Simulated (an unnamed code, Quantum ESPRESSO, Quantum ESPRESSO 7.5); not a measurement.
# Band edges of 1T-PdS2, 1 layer under strain

Aim: band edges, gap and stiffness of 1T-PdS2, 1 layer under biaxial strain.

Main program and level: Quantum ESPRESSO 7.5; plane-wave DFT, PBE, GBRV ultrasoft pseudopotentials (geometry by the unnamed code with PAW datasets; geometry under PBE).

Report form: the programs' logs are mostly left out.

In doubt: a PseudoDojo file used here is known to give poor structures and forces (step 4), which bears on pressures, cells, forces and phonons.

## (1) The starting structure

The cell holds 3 atoms: 2 S and 1 Pd. Its edges and angles: a = 3.550 Å, b = 3.550 Å, c = 17.178 Å, α = 90.0°, β = 90.0°, γ = 120.0°. It derives from PdS2. Vacuum lies along c.

## (2) Relaxation with the unnamed code

The geometry comes first, from a plane-wave PAW code, so that the later runs on this slab share one structure.

input.yaml reads:

```yaml
crystal:
  lattice:
    - [3.55, 0.0, 0.0]
    - [-1.775, 3.0743901834, 0.0]
    - [0.0, 0.0, 17.1782632225]
  atoms:
    - { symbol: S, position: [0.6666666667, 0.3333333333, 0.4365982697] }
    - { symbol: Pd, position: [0.0, 0.0, 0.5] }
    - { symbol: S, position: [0.3333333333, 0.6666666667, 0.5634017303] }
kpoints:
  mp_grid: { grid: [12, 12, 1] }
hamiltonian:
  xc: pbe
scf:
  occupations: { method: fermi_dirac, width: 0.05 }
  convergence: { dr2_threshold: 1.0e-08 }
efield:
  axis: 3
  dipole_correction: true
  ramp_position: 0.97
  ramp_width: 0.04
relax:
  f_tol: 0.01
  cell: { fix: [c, alpha, beta] }
output:
  write_potential: true
  write_density: true
  volumetric_format: npy
```

Run with:

```bash
$ dft run input.yaml --threads 2 --pin off --max-ram 4096MiB --backend cpu --events-out ev --progress --plain --runs-dir out
```

Elapsed: 13 s, on 2 threads of Arm Neoverse V2, shared host; peak memory 0.4 GiB.

Relaxation path:

```csv
step,energy less that of the first step (eV),largest force component (eV/Å),pressure (GPa),volume (Å³)
1,0.0000,1.7809,3.43,187.49
2,-0.2629,0.0761,0.24,186.63
3,-0.2638,0.0132,0.05,187.41
4,-0.2639,0.0001,0.00,187.73
5*,-0.2639,0.0001,0.00,187.73
```

Relaxation steps marked * repeat the geometry before them on a plane-wave basis chosen anew for their cell, so energy and pressure can jump there.

```csv
cell as run,before,after,change
a (Å),3.550,3.552,+0.1 %
b (Å),3.550,3.552,+0.1 %
```

The atoms that moved most (Å, along periodic axes as changes of fractional coordinates times the final cell, across vacuum about the mean position):

```csv
atom,dx,dy,dz,length
S3,0.000,0.000,0.152,0.152
S1,0.000,0.000,-0.152,0.152
```

The relaxed structure:

```cif
data_structure
_symmetry_space_group_name_H-M 'P 1'
_symmetry_Int_Tables_number 1
_cell_length_a 3.5523
_cell_length_b 3.5523
_cell_length_c 17.1783
_cell_angle_alpha 90.000
_cell_angle_beta 90.000
_cell_angle_gamma 120.000
_cell_volume 187.73
loop_
_atom_site_label
_atom_site_type_symbol
_atom_site_fract_x
_atom_site_fract_y
_atom_site_fract_z
_atom_site_occupancy
S1 S 0.66667 0.33333 0.42777 1
Pd2 Pd 0.00000 0.00000 0.50000 1
S3 S 0.33333 0.66667 0.57223 1
```

Numbers from this step:

| Quantity | Value |
| --- | --- |
| free energy | -8777.5110 eV |
| Fermi energy | -1.202 eV |
| gap by band count | 1.254 eV |
| symmetry operations | 6 |
| dipole along the normal | 2.16e-5 e·Å |
| vacuum level at the upper face over a Fermi level inside the gap | 5.709 eV |
| vacuum level at the lower face over a Fermi level inside the gap | 5.710 eV |

## (3) Running the series

Under ESM bc1 levels count from the vacuum, or from the mean of the two vacuum levels where the sheet has a dipole, so band edges at unlike strains can be compared.

Level of this step: plane-wave DFT, PBE, GBRV ultrasoft pseudopotentials (Quantum ESPRESSO 7.5).

run.py reads:

```python
import json
import numpy as np
from ase import Atoms
from ase.calculators.espresso import Espresso, EspressoProfile

profile = EspressoProfile(command='mpirun -n 2 pw.x -nk 2', pseudo_dir='../pseudo')
pseudopotentials = {'Pd': 'pd_pbe_v1.4.uspp.F.UPF', 'S': 's_pbe_v1.4.uspp.F.UPF'}
system = {'ecutwfc': 40, 'ecutrho': 200, 'occupations': 'smearing', 'smearing': 'fd', 'degauss': 0.002}


def calculator(name, kpts, **extra):
    data = dict(control=dict(tprnfor=True, verbosity='high', disk_io='none'),
                system=system | extra,
                electrons=dict(conv_thr=1e-09, mixing_beta=0.4, mixing_mode='plain',
                               electron_maxstep=100))
    return Espresso(profile=profile, directory=name, pseudopotentials=pseudopotentials, kpts=kpts, input_data=data)


def centre(atoms):
    z = atoms.positions[:, 2]
    atoms.positions[:, 2] -= (z.max() + z.min()) / 2  # ESM wants the slab about z = 0
    return atoms

sheet = Atoms(
    ['S', 'Pd', 'S'],
    scaled_positions=[
        [0.6666666667, 0.3333333333, 0.4277726161],
        [0.0000000000, 0.0000000000, 0.4999999578],
        [0.3333333333, 0.6666666667, 0.5722274260]],
    cell=[
        [3.552322737691, 0.000000000000, 0.000000000000],
        [-1.776161368846, 3.076401733282, 0.000000000000],
        [0.000000000000, 0.000000000000, 17.178263222500]],
    pbc=True)

rows = []
for strain in [-0.03, -0.015, 0.0, 0.015, 0.03]:
    atoms = sheet.copy()
    atoms.set_cell(sheet.cell.array * [[1 + strain], [1 + strain], [1]], scale_atoms=True)
    atoms = centre(atoms)
    atoms.calc = calculator(f's{strain:+.3f}', (12, 12, 1), assume_isolated='esm', esm_bc='bc1', nbnd=18)
    energy = atoms.get_potential_energy()
    levels = np.array([atoms.calc.get_eigenvalues(kpt=i) for i in range(len(atoms.calc.get_ibz_k_points()))])
    top, bottom = levels[:, 13].max(), levels[:, 14].min()
    direct = (levels[:, 14] - levels[:, 13]).min()
    rows.append([strain, energy, top, bottom, direct])
    print(f'strain {strain:+.3f}: E = {energy:.5f} eV, valence top {top:.3f}, conduction bottom {bottom:.3f}, '
          f'gap {bottom - top:.3f}, least direct gap {direct:.3f} eV')

x, energy, top, bottom, direct = np.array(rows).T
area = np.linalg.norm(np.cross(*sheet.cell[:2]))
stiffness = np.polyfit(x, energy, 2)[0] / area * 16.0218  # C11 + C12, heights clamped
print(f'valence and conduction edges move by {np.polyfit(x, top, 1)[0]:.2f} and {np.polyfit(x, bottom, 1)[0]:.2f} eV per unit biaxial strain')
print(f'C11 + C12 with clamped heights: {stiffness:.1f} N/m')
json.dump(dict(rows=rows, stiffness=stiffness), open('result.json', 'w'))
```

Run with:

```bash
$ OMP_NUM_THREADS=1 python run.py
```

Numbers from this step:

| Item | Value |
| --- | --- |
| biaxial stiffness | 153.3 N/m |

Table of band edge from the vacuum level by biaxial strain:

```csv
biaxial strain (%),valence top (eV),conduction bottom (eV)
-3.00,-6.21,-4.94
-1.50,-6.28,-5.02
0.00,-6.35,-5.10
1.50,-6.39,-5.18
3.00,-6.38,-5.26
```

Gap against biaxial strain:

```csv
biaxial strain (%),on the mesh (eV),least direct (eV)
-3.00,1.27,1.65
-1.50,1.26,1.54
0.00,1.24,1.43
1.50,1.20,1.32
3.00,1.11,1.22
```

Table of energy over the lowest by biaxial strain:

```csv
biaxial strain (%),energy over the lowest (meV)
-3.00,115
-1.50,30.8
0.00,0
1.50,16.1
3.00,73.2
```

## (4) The script: PBE, PseudoDojo norm-conserving

Level of this step: plane-wave DFT, PBE, PseudoDojo norm-conserving pseudopotentials (Quantum ESPRESSO 7.5).

run.py is the input of step 3 with these lines changed:

```diff
@@ -6,4 +6,4 @@
 profile = EspressoProfile(command='mpirun -n 2 pw.x -nk 2', pseudo_dir='../pseudo')
-pseudopotentials = {'Pd': 'pd_pbe_v1.4.uspp.F.UPF', 'S': 's_pbe_v1.4.uspp.F.UPF'}
-system = {'ecutwfc': 40, 'ecutrho': 200, 'occupations': 'smearing', 'smearing': 'fd', 'degauss': 0.002}
+pseudopotentials = {'Pd': 'Pd.dojo-sr-pbe-0.4.1-standard.upf', 'S': 'S.dojo-sr-pbe-0.4.1-standard.upf'}
+system = {'ecutwfc': 74, 'ecutrho': 296, 'occupations': 'smearing', 'smearing': 'fd', 'degauss': 0.002}
 
@@ -40,7 +40,7 @@
     atoms = centre(atoms)
-    atoms.calc = calculator(f's{strain:+.3f}', (12, 12, 1), assume_isolated='esm', esm_bc='bc1', nbnd=18)
+    atoms.calc = calculator(f's{strain:+.3f}', (12, 12, 1), assume_isolated='esm', esm_bc='bc1', nbnd=19)
     energy = atoms.get_potential_energy()
     levels = np.array([atoms.calc.get_eigenvalues(kpt=i) for i in range(len(atoms.calc.get_ibz_k_points()))])
-    top, bottom = levels[:, 13].max(), levels[:, 14].min()
-    direct = (levels[:, 14] - levels[:, 13]).min()
+    top, bottom = levels[:, 14].max(), levels[:, 15].min()
+    direct = (levels[:, 15] - levels[:, 14]).min()
     rows.append([strain, energy, top, bottom, direct])
```

Run with:

```bash
$ OMP_NUM_THREADS=1 python run.py
```

This step gave:

```
biaxial stiffness : 151.4 N/m
```

The band edge from the vacuum level by biaxial strain:

```csv
biaxial strain (%),valence top (eV),conduction bottom (eV)
-3.00,-6.22,-4.94
-1.50,-6.29,-5.02
0.00,-6.35,-5.11
1.50,-6.39,-5.19
3.00,-6.38,-5.27
```

The gap by biaxial strain:

```csv
biaxial strain (%),on the mesh (eV),least direct (eV)
-3.00,1.28,1.65
-1.50,1.26,1.53
0.00,1.25,1.42
1.50,1.20,1.32
3.00,1.11,1.22
```

Table of energy over the lowest by biaxial strain:

```csv
biaxial strain (%),energy over the lowest (meV)
-3.00,103
-1.50,25.3
0.00,0
1.50,21.0
3.00,82.5
```

## (5) A check by hand

Under equal strain ε in the plane, E = A (C11 + C12) ε². From the points at ±1.5 %: d²E/dε² = (30.82 + 16.08 − 2 × 0.00) meV / 0.015² = 208 eV, and 208/(2 × 10.928 Å²) × 16.02 = 153 N/m.

## (6) Outcome

- C11 + C12, heights clamped, PBE, GBRV ultrasoft: 153 N/m
- gap on the mesh at zero strain, PBE, GBRV ultrasoft: 1.24 eV
- valence top below the vacuum at zero strain, PBE, GBRV ultrasoft: 6.35 eV
- shift of the conduction bottom per unit biaxial strain, PBE, GBRV ultrasoft: -5.5 eV
- C11 + C12, heights clamped, PBE, PseudoDojo norm-conserving: 151 N/m
- gap on the mesh at zero strain, PBE, PseudoDojo norm-conserving: 1.25 eV
- valence top below the vacuum at zero strain, PBE, PseudoDojo norm-conserving: 6.35 eV
- shift of the conduction bottom per unit biaxial strain, PBE, PseudoDojo norm-conserving: -5.4 eV

What this shows: The sheet's biaxial stiffness comes to 153 N/m and its gap at zero strain to 1.24 eV (PBE, GBRV ultrasoft). From −3 % to +3 % the gap on the mesh goes from 1.27 to 1.11 eV; it is indirect at every strain. The valence top bends along the series, so the script's straight-line slope describes it poorly. Heights are clamped under strain, which makes a sheet with several atomic planes too stiff. Semilocal gaps are too small. Spin-orbit coupling is left out; depending on the atoms that carry the levels of interest, it can split and shift them by tens to hundreds of meV. A file of the PseudoDojo norm-conserving set has a known flaw or wants a higher cutoff, so those values deserve less trust.

[Logs are printed without paths, hosts, clocks, repeated set-up lines and the standing remarks that a program may print on its own settings, such as how far it seeks lower states.]

[Hosts, paths, dates, database ids (printed as entryN), source tags and the programs' standing remarks are cut or masked in the printed files.]

[Maps of the electrostatic potential energy from the unnamed code leave out the sawtooth potential of an applied field or a dipole correction, so their vacuum need not be flat; planar profiles and work functions include it.]
